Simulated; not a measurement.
**Screened interactions in TiTl2F6 (started from the K2PtCl6 type) (Fm-3m)**

How strongly is the local Coulomb interaction screened in TiTl2F6 (started from the K2PtCl6 type) (Fm-3m)?

Main program and level: unnamed code; non-magnetic LDA, then constrained RPA, plane waves, PAW.

The structure was built from a prototype and need not be the compound's stable phase.

### 1. Set-up

It takes space group Fm-3m (No. 225, cubic). Conventional cell: a = 8.279 Å, b = 8.279 Å, c = 8.279 Å, α = 90.00°, β = 90.00°, γ = 90.00°. Tl has 12 F at 2.93 Å nearest. Ti has 6 F at 1.86 Å nearest. F has 1 Ti at 1.86 Å nearest. Farther neighbours and most contacts between anions are not listed.

The structure was relaxed with LDA. The structure type comes from a generator and need not be one that this composition takes. The structure was generated from a model, not taken from a measurement. The runs that relaxed it are not among those shown. The program's search for lower electronic states was switched off, so nothing shows that the state found is the lowest. Spin-orbit coupling is left out unless a step names it. The default PAW set here is soft_2. Its files were made with PBE.

### 2. LDA bands and orbital weights

This step: DFT, LDA, plane waves, PAW.

Contents of input.yaml:

```yaml
crystal:
  lattice:
    - [4.13965404, 0.0, 4.13965404]
    - [4.13965404, 4.13965404, 0.0]
    - [0.0, 4.13965404, 4.13965404]
  atoms:
    - { symbol: Tl, position: [0.25, 0.25, 0.25] }
    - { symbol: Tl, position: [0.75, 0.75, 0.75] }
    - { symbol: Ti, position: [0.0, 0.0, 0.0] }
    - { symbol: F, position: [0.2241743463, 0.2241743463, 0.7758256537] }
    - { symbol: F, position: [0.7758256537, 0.7758256537, 0.2241743463] }
    - { symbol: F, position: [0.2241743463, 0.7758256537, 0.2241743463] }
    - { symbol: F, position: [0.7758256537, 0.2241743463, 0.7758256537] }
    - { symbol: F, position: [0.7758256537, 0.2241743463, 0.2241743463] }
    - { symbol: F, position: [0.2241743463, 0.7758256537, 0.7758256537] }
kpoints:
  mp_grid: { grid: [8, 8, 8] }
  band_path:
    path:
      - [[0.0, 0.0, 0.0], [0.5, 0.0, 0.5], [0.625, 0.25, 0.625]]
      - [[0.375, 0.375, 0.75], [0.0, 0.0, 0.0], [0.5, 0.5, 0.5], [0.5, 0.25, 0.75], [0.5, 0.0, 0.5]]
    npoints: 10
hamiltonian:
  xc: lda
scf:
  occupations: { method: gaussian, width: 0.08 }
  n_extra_bands: 19
  max_iter: 150
  lower_state_search: "off"
output:
  eigenvalues: true
  forces: true
  stress: true
  fatbands: true
  write_density: true
  write_potential: true
  elf: true
  volumetric_format: npy
```

Run with:

```console
> dft run input.yaml --threads 4 --pin off --max-ram 14745MiB --backend cpu --events-out ev --progress --plain --runs-dir out
```

Numbers of over 12 decimals in the logs are rounded to 6 here.

The log of the run:

```text
scf.n_extra_bands = 19 over 40 filled bands (N_el = 80.0): the run solves 59 bands
Engine: dft, aarch64-unknown-linux-gnu
Pseudopotentials: kind: paw
Pseudopotential: Tl, paw, valence charge 13, recommended cutoff 420 eV (normal), Tl.paw
Pseudopotential: Ti, paw, valence charge 12, recommended cutoff 420 eV (normal), Ti.paw
Pseudopotential: F, paw, valence charge 7, recommended cutoff 420 eV (normal), F.paw
Functional definition: SPW92
  exchange = slater_x
  correlation = pw_c
Crystal: 9 atoms, lattice volume = 141.880 Å³
Basis set: ecut = 420 eV, 2733 PW (Γ)
Bands: 59, of which v1, the nominal top of the filled ones, is band 40 counted from 1 (39 counted from 0)
Symmetry: 48 space group operations
Space group: Fm-3m (ITA 225), of the structure as read, at distance tolerance 5.2e-5 Å
k-points: 29 of 512
Non-local potential: Tl, projectors of the file, l = 0: 2, l = 1: 2, l = 2: 2, l = 3: 1
Non-local potential: Ti, projectors of the file, l = 0: 3, l = 1: 2, l = 2: 3, l = 3: 1
Non-local potential: F, projectors of the file, l = 0: 2, l = 1: 2, l = 2: 1
PAW form: soft (Blöchl's): semilocal exchange-correlation on the pseudo side does not see the compensation charge
PAW frozen core: Tl, regenerated for the run's functional, and the local potential with it (the file was generated under x = pbe(κ = 0.804, μ = 0.219515), c = pbe(β = 0.066725))
PAW frozen core: Ti, regenerated for the run's functional, and the local potential with it (the file was generated under x = pbe(κ = 0.804, μ = 0.219515), c = pbe(β = 0.066725))
PAW frozen core: F, regenerated for the run's functional, and the local potential with it (the file was generated under x = pbe(κ = 0.804, μ = 0.219515), c = pbe(β = 0.066725))
PAW one-centre angular grid: Tl, 590 points (default); XC on 64 Gauss nodes
PAW one-centre angular grid: Ti, 590 points (default); XC on 64 Gauss nodes
PAW one-centre angular grid: F, 110 points (default); XC on 64 Gauss nodes
Initial density: superposition of atomic densities (neutral atoms: chi_scale 0, normalization atom), corrected by the library's trained network
Initial wavefunctions: pseudopotential atomic-orbital guess
Functional: x = slater, c = lda
SCF iter   1: F=—  HF=-29513.650149 eV  |F-HF|=—  |Δ(HF+E_count)|=         —  Δρ=1.92e-2  dr2=4.04e-1  ethr=1.77e-3  ⟨swp⟩=5.4  Hψ=7124  notcnv=0  defer=161
preconditioner: auto → Resta (q_TF=auto, 2.480 Å⁻¹)  ε∞=3.6  [insulator: Δε(μ)=3.455 eV  Ē_g=16.559 eV  σ=0.080 eV  W_gap=1.00  n_scr=26 (ndim 8)  ℏωp=26.5 eV  f_vac=0.094  D(μ)=0.00/eV (n_scr^D=0)  ε∞_Penn≈3.6]
SCF iter   2: F=—  HF=-29513.559419 eV  |F-HF|=—  |Δ(HF+E_count)|=   9.07e-2  Δρ=8.59e-3  dr2=7.93e-2  ethr=5.05e-4  ⟨swp⟩=2.0  Hψ=2678  notcnv=0  defer=373
SCF iter   3: F=—  HF=-29513.542681 eV  |F-HF|=—  |Δ(HF+E_count)|=   1.67e-2  Δρ=2.29e-3  dr2=7.32e-3  ethr=9.91e-5  ⟨swp⟩=2.0  Hψ=2027  notcnv=0  defer=373
SCF iter   4: F=—  HF=-29513.540565 eV  |F-HF|=—  |Δ(HF+E_count)|=   2.12e-3  Δρ=8.71e-4  dr2=9.13e-4  ethr=9.15e-6  ⟨swp⟩=3.0  Hψ=2503  notcnv=0  defer=373
SCF iter   5: F=—  HF=-29513.540306 eV  |F-HF|=—  |Δ(HF+E_count)|=   2.59e-4  Δρ=1.22e-4  dr2=2.90e-5  ethr=1.14e-6  ⟨swp⟩=2.0  Hψ=1800  notcnv=0  defer=373
SCF iter   6: F=—  HF=-29513.540309 eV  |F-HF|=—  |Δ(HF+E_count)|=   3.47e-6  Δρ=3.14e-5  dr2=2.75e-6  ethr=3.63e-8  ⟨swp⟩=1.7  Hψ=1918  notcnv=0  defer=373
SCF iter   7: F=—  HF=-29513.540310 eV  |F-HF|=—  |Δ(HF+E_count)|=   2.09e-7  Δρ=7.55e-6  dr2=1.48e-7  ethr=3.44e-9  ⟨swp⟩=2.1  Hψ=1943  notcnv=0  defer=373
SCF iter   8: F=-29513.540310 eV  HF=-29513.540310 eV  |F-HF|=2.89e-9  |Δ(HF+E_count)|=   9.74e-8  Δρ=2.22e-6  dr2=5.27e-9  ethr=1.25e-10  ⟨swp⟩=15.8  Hψ=12455  notcnv=0
SCF 1 converged in 8 iterations: F = -29513.540310 eV  dr2 = 5.27e-9
  greatest PAW one-centre occupation: 0.999 electrons in one spin orbital (limit 2), on the Ti atom at site 2 (counted from 0), in its partial waves of l = 0
NSCF: frozen V_eff on 62 k-points
SCF converged after 8 iterations
Free energy (F): -29513.540310 eV
Harris-Foulkes:  -29513.540310 eV  (|F-HF|=2.89e-9)
Internal energy: -29513.540310 eV  (E = F + TS)
E sigma→0 (E₀):  -29513.540310 eV
Fermi energy:    5.552535 eV
--- Per-component energies (eV) ---
  E_band       = -527.530463
  E_kinetic    = 2164.075554
  E_local      = -7081.871856  (includes V_loc(G=0)·N_el)
  E_nonlocal   = 1103.728394
  E_hartree    = 2704.614534
  E_xc         = -1023.176581
  E_vxc        = -1013.862600  (∫ρ·V_xc dr)
  E_paw        = -21850.725884  (= ΣΔE_a)
  E_vpaw       = -1108.839840  (= ΣTr[D̂ρ^β])
  E_aug_tail   = 0.012164  (compensation charges beyond the density's cutoff)
  E_ewald      = -5530.918974
  E_core_change = 0.722339  (= ΣΔE_core)
  E_smearing   = -0.000000  (= −TS)
  E_closure    = -0.000000  (closes the sum)
  Σ components = -29513.540310   (vs F -29513.540310, Δ=0.00e0)
--- Forces (eV/Å), atoms counted from 1 ---
  atom   1  Tl    -0.00000000    -0.00000000    -0.00000000
  atom   2  Tl    -0.00000000    -0.00000000     0.00000000
  atom   3  Ti     0.00000000    -0.00000000    -0.00000000
  atom   4  F      0.00062409     0.00000000     0.00000000
  atom   5  F     -0.00062409    -0.00000000    -0.00000000
  atom   6  F     -0.00000000    -0.00000000     0.00062409
  atom   7  F     -0.00000000     0.00000000    -0.00062409
  atom   8  F     -0.00000000     0.00062409     0.00000000
  atom   9  F      0.00000000    -0.00062409     0.00000000
  max |Σ_I F_I| component: 1.67e-17 eV/Å
--- Stress (GPa, compression-positive) ---
       -0.010268       0.000000       0.000000
       -0.000000      -0.010268       0.000000
        0.000000      -0.000000      -0.010268
  P = ⅓ Tr σ = -0.0103 GPa (-0.103 kbar)
--- Band table (eV; the first three rows and the last of 29) ---
  k-point 0: bands = [... 36 lower, 2.1166, 2.1166, 2.1166, 2.3388, 7.3244, 7.3244, 7.3244, 10.5527, ... 15 higher]
  k-point 1: bands = [... 36 lower, 2.0993, 2.0993, 2.1014, 2.4870, 7.3385, 7.3450, 7.3450, 10.5222, ... 15 higher]
  k-point 2: bands = [... 36 lower, 2.0517, 2.0619, 2.4719, 2.8901, 7.3794, 7.3957, 7.3957, 10.2568, ... 15 higher]
  k-point 28: bands = [... 36 lower, 2.0045, 2.0045, 3.6325, 3.6325, 7.5137, 7.5137, 7.5566, 8.8129, ... 15 higher]
```

Elapsed: 10 s, on 4 threads of Arm Neoverse V1, shared host; peak memory 0.66 GiB.

In the SCF lines HF is the Harris–Foulkes energy and dr2 the Hartree energy of the density residual, in eV; the loop may stop once dr2 is under the threshold and the program's other checks hold. Hψ counts applications of the Hamiltonian.

This step gave:

* pressure: -0.01027 GPa
* filled bands: 40
* gap: 3.544 eV
* valence top at: X
* conduction bottom at: Γ
* least direct gap: 3.691 eV

The gap is indirect, with the least direct gap 0.15 eV higher.

Electronic bands along the path, in eV, zero at the Fermi level:

```
    point  band 37  band 38  band 39  band 40  band 41  band 42  band 43  band 44
        Γ    -3.44    -3.44    -3.44    -3.21     1.77     1.77     1.77     5.00
  halfway    -3.57    -3.42    -2.75    -2.63     1.84     1.87     1.87     4.23
        X    -3.75    -3.40    -2.12    -1.77     1.92     2.00     2.00     2.65
  halfway    -3.73    -3.42    -2.09    -1.79     1.92     2.00     2.00     2.75
        U    -3.67    -3.47    -2.05    -1.86     1.93     1.99     1.99     3.03
jump to K    -3.67    -3.47    -2.05    -1.86     1.93     1.99     1.99     3.03
  halfway    -3.52    -3.50    -2.74    -2.52     1.86     1.86     1.88     4.41
        Γ    -3.44    -3.44    -3.44    -3.21     1.77     1.77     1.77     5.00
  halfway    -3.50    -3.49    -3.08    -2.66     1.83     1.84     1.84     4.70
        L    -3.59    -3.56    -2.62    -2.00     1.91     1.92     1.92     4.41
  halfway    -3.56    -3.55    -2.25    -1.97     1.93     1.94     1.96     3.79
        W    -3.55    -3.55    -1.92    -1.92     1.96     1.96     2.00     3.26
  halfway    -3.68    -3.44    -2.06    -1.81     1.93     1.99     2.00     2.84
        X    -3.75    -3.40    -2.12    -1.77     1.92     2.00     2.00     2.65
```

Of the projections kept (Ti 3d, F 2p), the largest for each band there; the rest of the weight can lie on other orbitals:

```
point    band 37    band 38    band 39    band 40     band 41     band 42     band 43     band 44
    Γ  F 2p 1.00  F 2p 1.00  F 2p 1.00          -  Ti 3d 0.82  Ti 3d 0.82  Ti 3d 0.82  Ti 3d 0.70
    X  F 2p 0.98  F 2p 0.99  F 2p 0.19  F 2p 0.47  Ti 3d 0.79  Ti 3d 0.81  Ti 3d 0.81  Ti 3d 0.08
    U  F 2p 0.99  F 2p 0.99  F 2p 0.30  F 2p 0.42  Ti 3d 0.79  Ti 3d 0.80  Ti 3d 0.81  Ti 3d 0.08
    K  F 2p 0.99  F 2p 0.99  F 2p 0.30  F 2p 0.42  Ti 3d 0.79  Ti 3d 0.80  Ti 3d 0.81  Ti 3d 0.08
    Γ  F 2p 1.00  F 2p 1.00  F 2p 1.00          -  Ti 3d 0.82  Ti 3d 0.82  Ti 3d 0.82  Ti 3d 0.70
    L  F 2p 0.98  F 2p 1.00  F 2p 0.21  F 2p 0.44  Ti 3d 0.77  Ti 3d 0.81  Ti 3d 0.81   F 2p 0.04
```

Valence density in the ac plane of the conventional cell at fractional y = 0.000, with atoms of Ti and F within 0.2 Å of it. It is the smooth field of the valence electrons, not physical close to the nuclei.

Ten even steps from '0' (0 e/Å³) to '9' (12 e/Å³), each cell a mean:
```
63014730000000001662025
21001100000000000110002
00000000000000000000000
21000000000000000000002
83000000000110000000016
83000000003751000000016
20000000003961000000001
00000000001320000000000
00000000000000000000000
00000011001210001100000
00000374103651026510000
00000495114762039710000
00000132002431013300000
00000000000100000000000
00000000000110000000000
00000000002541000000000
41000000003971000000003
93000000001430000000017
62000000000000000000014
10000000000000000000001
10000000000000000000000
42002310000000000331013
74116940000000002882026
```
Columns run along a (8.3 Å), rows up along c (8.3 Å), edges of the conventional cell, whose origin can differ from the input's. Atoms in or near the plane, at fractional coordinates: Ti at (0.00, 0.00), Ti at (0.50, 0.50), F at (0.22, 0.00), F at (0.72, 0.50), F at (0.28, 0.50), F at (0.78, 0.00), F at (0.00, 0.22), F at (0.50, 0.72), F at (0.00, 0.78), F at (0.50, 0.28).

Electrostatic potential energy in the ac plane of the conventional cell at fractional y = 0.000, with atoms of Ti and F within 0.2 Å of it. With pseudopotentials it is smooth inside the atoms' cores, unlike the true potential.

Values in eV, 12 rows by 16 columns, each cell a mean:
```
-31 -15  -4 -23 -13  10  12  13  13  12  12  -3 -24 -11  -7 -28
-13   3   9  10  11  12  12  12  12  12  12  11  10   9   6  -8
-36  -4  10  10  10  11  10 -12 -18   5  11  10  10  10   6 -30
 -7   8  11  11  10  10   6 -27 -33  -2  10  10  10  11  11  -3
 12  12  12  11   7   8   4  -8 -12   1   8   7  10  12  12  12
 13  12  12  -9 -33 -19 -11 -32 -34 -19 -10 -32 -21  10  12  13
 13  12  12  -3 -24 -11  -7 -28 -31 -15  -4 -23 -13  10  12  13
 12  12  12  11  10   9   6  -8 -13   3   9  10  11  12  12  12
-18   5  11  10  10  10   6 -30 -36  -4  10  10  10  11  10 -12
-33  -2  10  10  10  11  11  -3  -7   8  11  11  10  10   6 -27
-12   1   8   7  10  12  12  12  12  12  12  11   7   8   4  -8
-34 -19 -10 -32 -21  10  12  13  13  12  12  -9 -33 -19 -11 -32
```
Columns run along a (8.3 Å; values clipped at the 3rd and 97th percentile), rows up along c (8.3 Å), edges of the conventional cell, whose origin can differ from the input's. Atoms in or near the plane, at fractional coordinates: Ti at (0.00, 0.00), Ti at (0.50, 0.50), F at (0.22, 0.00), F at (0.72, 0.50), F at (0.28, 0.50), F at (0.78, 0.00), F at (0.00, 0.22), F at (0.50, 0.72), F at (0.00, 0.78), F at (0.50, 0.28).

### 3. Constrained RPA: Ti t2g, bands c1 to c3, 4×4×4 mesh, medium accuracy

Constrained RPA screens the interaction with every transition except those inside the target bands, which a later many-body model would treat itself.

This step: constrained RPA on LDA, plane waves, PAW.

input.yaml, the sections that differ from step 2:

```yaml
kpoints:
  mp_grid: { grid: [8, 8, 8] }
output:
  crpa:
    kmesh: [4, 4, 4]
    target_bands: [c1, c3]
    projections: [{ species: Ti, l: d, shell: 3, orbitals: [dxz, dyz, dxy] }]
  local_orbitals:
    kmesh: [8, 8, 8]
    orbitals: [{ species: Ti, l: d, shell: 3, orbitals: [dxz, dyz, dxy] }]
    window: { bands: [c1, c3] }
    seedname: lo
# crystal, hamiltonian, scf: as in step 2
```

The log of the run:

```text
[...]
Crystal: 9 atoms, lattice volume = 141.880 Å³
Basis set: ecut = 420 eV, 2733 PW (Γ)
Bands: 59, of which v1, the nominal top of the filled ones, is band 40 counted from 1 (39 counted from 0)
[... 1 set-up line as in the run before ...]
[...]
k-points: 29 of 512
[...]
SCF iter   1: F=—  HF=-29513.650151 eV  |F-HF|=—  |Δ(HF+E_count)|=         —  Δρ=1.92e-2  dr2=4.04e-1  ethr=1.77e-3  ⟨swp⟩=5.4  Hψ=7124  notcnv=0  defer=161
[...]
SCF iter   8: F=-29513.540310 eV  HF=-29513.540310 eV  |F-HF|=2.91e-9  |Δ(HF+E_count)|=   9.73e-8  Δρ=2.23e-6  dr2=5.44e-9  ethr=1.25e-10  ⟨swp⟩=10.4  Hψ=6983  notcnv=0
SCF 1 converged in 8 iterations: F = -29513.540310 eV  dr2 = 5.44e-9
[...]
NSCF: frozen V_eff on 32 k-points
[...]
cRPA screening: q 1/64
cRPA screening: q 2/64
cRPA screening: q 10/64 (q-point 3)
cRPA screening: q 14/64 (q-point 6)
cRPA screening: q 20/64 (q-point 7)
cRPA screening: q 44/64 (q-point 8)
cRPA screening: q 56/64 (q-point 11)
cRPA screening: q 59/64 (q-point 28)
SCF converged after 8 iterations
Free energy (F): -29513.540310 eV
[...]
Internal energy: -29513.540310 eV  (E = F + TS)
E sigma→0 (E₀):  -29513.540310 eV
Fermi energy:    5.552535 eV
[...]
--- Band table (eV; the first three rows and the last of 29) ---
  k-point 0: bands = [... 36 lower, 2.1166, 2.1166, 2.1166, 2.3388, 7.3244, 7.3244, 7.3244, 10.5527, ... 15 higher]
  k-point 1: bands = [... 36 lower, 2.0993, 2.0993, 2.1014, 2.4870, 7.3385, 7.3450, 7.3450, 10.5222, ... 15 higher]
  k-point 2: bands = [... 36 lower, 2.0517, 2.0619, 2.4719, 2.8901, 7.3794, 7.3957, 7.3957, 10.2568, ... 15 higher]
  k-point 28: bands = [... 36 lower, 2.0045, 2.0045, 3.6325, 3.6325, 7.5137, 7.5137, 7.5566, 8.8129, ... 15 higher]
--- cRPA (band scheme, projected local orbitals): target bands 41..43 (1-based), 3 Wannier function(s), 4×4×4 mesh, 86 bands' worth read of 91 solved, ecut_chi 136.0 eV, v(q+G=0) probe_charge, pair densities all_electron ---
  bands read: the sum over 86 bands ends inside a degenerate multiplet in 13 slots, whose members it reads at an even weight; the widest, k=0: bands 85 to 87 (counted from 1) at 2/3 each
  χ-basis size per q: N_G = 492..531
  window electrons = 0.0000, filled by tetrahedron_uncorrected; constrained ε̄⁻¹(q = 0, 0) head = 0.328774; min gauge Gram eig = 0.7737
  Kanamori averages over each shell's own Wannier functions (sites counted from 0, functions from 1):
    Site 2, 3D, 3 of 5 d orbitals (Wannier functions 1, 2, 3; wannier90's mr 2, 3, 5):
      screened: U = 5.3020 eV, U' = 4.3715 eV, J = 0.4463 eV
      screened, to within: U = 1.2e-2 eV, U' = 1.2e-2 eV, J = 7.6e-4 eV
      bare: V = 16.5224 eV, V' = 15.2838 eV, J = 0.5877 eV
  Hermiticity witness max|P − P†| over intra, direct and exchange elements: 1.60e-14 eV (screened), 1.70e-25 eV (bare)
  Reality witness max|Im| over intra, direct and exchange elements: 1.93e-20 eV (screened), 6.57e-20 eV (bare)
```

Run time: 94 s. Hardware: 4 threads; peak memory 1.1 GiB; 6.1 min of CPU time.

Numbers from this step:

```yaml
u: 5.302 eV
u_prime_inter_orbital: 4.371 eV
j: 0.4463 eV
bare_v: 16.52 eV
bare_j: 0.5877 eV
stated_bound_on_u: 0.01159 eV
u_over_bare_v: 0.3209
electrons_in_the_window: 0
head_of_the_constrained_inverse_dielectric_matrix: 0.3288
least_eigenvalue_of_the_projection_s_overlap: 0.7737
target_functions: 3
bands_in_the_sums: 86
r_m_s_miss_of_the_model_bands: 1.95e-5 eV
width_of_the_target_bands: 0.2324 eV
weight_of_the_projected_orbitals_in_the_window: 0.8031
```

On the Ti t2g shell, screening brings the on-site interaction from 16.5 eV down to U = 5.30 eV.

Kanamori averages over each shell's functions. Crpa shells, by row:

```
site  element  shell  orbitals  U (eV)  U' (eV)  J (eV)  bare V (eV)  bare V' (eV)  bare J (eV)  bound on U (eV)
   3       Ti     3D         3   5.302    4.371  0.4463        16.52         15.28       0.5877          0.01159
```

Density-density elements U_iijj, eV. U matrix, by row:

```
orbital  Ti3 dxz  Ti3 dyz  Ti3 dxy
Ti3 dxz    5.302    4.371    4.371
Ti3 dyz    4.371    5.302    4.371
Ti3 dxy    4.371    4.371    5.302
```

Exchange elements U_ijji, eV. J matrix, by row:

```
orbital  Ti3 dxz  Ti3 dyz  Ti3 dxy
Ti3 dxz        -    0.446    0.446
Ti3 dyz    0.446        -    0.446
Ti3 dxy    0.446    0.446        -
```

Projected local orbitals of the target window. Electronic bands along the path, in eV, zero at the Fermi level; # counts the bands kept:

```
    point    #1    #2    #3
        Γ  1.77  1.77  1.77
  halfway  1.84  1.87  1.87
        X  1.92  2.00  2.00
  halfway  1.92  2.00  2.00
        U  1.93  1.99  1.99
jump to K  1.93  1.99  1.99
  halfway  1.86  1.86  1.88
        Γ  1.77  1.77  1.77
  halfway  1.83  1.84  1.84
        L  1.91  1.92  1.92
  halfway  1.93  1.94  1.96
        W  1.96  1.96  2.00
  halfway  1.93  1.99  2.00
        X  1.92  2.00  2.00
```

The same for Kohn-Sham, solved directly:

```
point    #1    #2    #3
    Γ  1.77  1.77  1.77
    X  1.92  2.00  2.00
    U  1.93  1.99  1.99
    K  1.93  1.99  1.99
    Γ  1.77  1.77  1.77
    L  1.91  1.92  1.92
    W  1.96  1.96  2.00
    X  1.92  2.00  2.00
```

The first set of electronic bands as a text plot (rows in eV, shown from 1.8 to 1.8 only):

```
    1.8 |
    1.8 |
    1.8 |
    1.8 |
    1.8 |
    1.8 |
    1.8 |
    1.8 |
    1.8 |
    1.8 |
    1.8 |
    1.8 |
    1.8 |
    1.8 |
    1.8 |
    1.8 |
    1.8 |
    1.8 |
    1.8 |
    1.8 |
    1.8 |
    1.8 |
    1.8 |
    1.8 |
         Γ           X  U|K            Γ         L        W     X
```

Onsite levels, by row:

```
orbital  level less Fermi level (eV)
Ti3 dxz                        1.917
Ti3 dyz                        1.917
Ti3 dxy                        1.917
```

Largest distinct elements between sites. Hoppings, by row:

```
   from       to     cell  distance (Å)    t (eV)
Ti3 dxz  Ti3 dxz   0 -1 1         5.854     -0.02
Ti3 dxy  Ti3 dxy    1 0 0         5.854     -0.01
Ti3 dyz  Ti3 dyz   -1 1 1         8.279    0.0021
Ti3 dxy  Ti3 dxy  -1 1 -1         8.279   -0.0014
Ti3 dyz  Ti3 dxz   1 0 -1         5.854  -8.00e-4
Ti3 dxy  Ti3 dxy    2 0 0         11.71   6.00e-4
Ti3 dxz  Ti3 dxz    2 0 0         11.71  -5.00e-4
Ti3 dxz  Ti3 dxz   0 -1 2         10.14   4.00e-4
Ti3 dxy  Ti3 dxy   2 1 -1         13.09  -1.00e-4
Ti3 dyz  Ti3 dyz   1 -3 1         14.34  -1.00e-4
Ti3 dxy  Ti3 dxy   0 3 -3         17.56  -1.00e-4
Ti3 dxy  Ti3 dxy   -3 0 2         15.49         0
```

### 4. Summary of results

| Quantity | Value |
| --- | --- |
| Ti t2g | U 5.30 eV, U′ 4.37 eV, J 0.45 eV, bare V 16.5 eV |
| method | constrained RPA on non-magnetic LDA, 4×4×4 mesh, static; search for lower states off |

For Ti t2g, screening cuts the on-site interaction from 16.52 eV to 5.30 eV (32 %), while J goes only from 0.59 eV to 0.45 eV: the monopole is screened far more than the multipoles. U − 2J differs from U′ by +0.04 eV, so the Kanamori relation holds well. U is 23 times the width of the target bands. The window Ti t2g is empty, so it holds no transition to leave out and its U is the fully screened RPA value. The parent state is non-magnetic and the interaction static (zero frequency); U depends on the window and the orbitals, so it belongs to this model alone. Spin-orbit coupling, which is strong for atoms this heavy, is left out.

[Paths, hosts, dates, memory and timing lines, banners, echoed tables and standing remarks are left out of the program output.]

[Logs are printed without paths, hosts, clocks, repeated set-up lines and the standing remarks that a program may print on its own settings, such as how far it seeks lower states.]

[Runs of the session that timed out or met a known fault of the program may be left out.]

[Hosts, paths, dates, database ids (printed as entryN), source tags and the programs' standing remarks are cut or masked in the printed files.]
